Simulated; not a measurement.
## BiAs (hypothetical): pressure against volume, fitted and tested on a withheld row

System: BiAs (hypothetical), 1 Bi and 1 As in the cell, space group Fm-3m. From the study “Grüneisen parameters and expansion of BiAs (hypothetical, Fm-3m)”.

Method: DFT PBEsol, scalar-relativistic, plane waves, PAW. Settings shared by all rows: cutoff 420 eV, 12×12×12 k-mesh, Gaussian occupations, smearing width 0.01 eV. The program's warnings: structure snapped to symmetry. Imaginary modes appear at V/V0 = 0.97, 0.985, 1, 1.015, 1.03 and 1.05, so too few stable volumes remain for a free-energy fit. The gap is near zero in part of this series and the runs use smearing, so partly filled states at the band edge can make or hide a soft mode on these k-meshes; denser meshes were not tried.

Each row is one run; the cell is scaled evenly and the fractional positions agree within 0.0002.

Results; the value marked ? is withheld (times on 4 threads of Arm Neoverse V1, shared host):

```
volume (Å³/atom)  pressure (GPa)   time
          25.448           2.316  1.1 s
          25.841               ?  1.1 s
          26.628          -1.025  1.5 s
          27.022          -1.968  1.1 s
          27.546          -3.109  1.1 s
```

**Question.** Fit the rows given and predict the pressure at volume = 25.841 Å³/atom.

**Law.** The bulk modulus is B = −dP/d ln V, and it changes with volume, so the pressure is fitted as a parabola in u = ln(V/26.628). In symbols, P = c0 + c1 u + c2 u², with pressure in GPa.

**Fit.** Least squares on 4 rows gives c0 = -1.02337, c1 = -66.7144 and c2 = 153.469.

```csv
volume (Å³/atom),u,computed,fit,computed − fit
25.448,-0.045326,2.316,2.3158,0.0002
26.628,0,-1.025,-1.0234,-0.0016
27.022,0.014688,-1.968,-1.9702,0.0022
27.546,0.033894,-3.109,-3.1083,-0.0007
```

At V = 26.628, where u = 0, the slope gives B = −dP/d ln V = 66.7 GPa. The fit crosses zero pressure at u = -0.0148, V = 26.24 Å³/atom.

**Prediction.** At volume = 25.841 Å³/atom, u = -0.030001, so the law predicts 1.1163 GPa. The computed value is 1.113 GPa, 0.0033 below the prediction (0.3 % of it). The row lies between fitted rows, so this is an interpolation.

[Logs are printed without paths, hosts, clocks, repeated set-up lines and the standing remarks that a program may print on its own settings, such as how far it seeks lower states.]

[Hosts, paths, dates, database ids (printed as entryN), source tags and the programs' standing remarks are cut or masked in the printed files.]

[A step with changed settings may run another functional than the one named; its input shows which.]
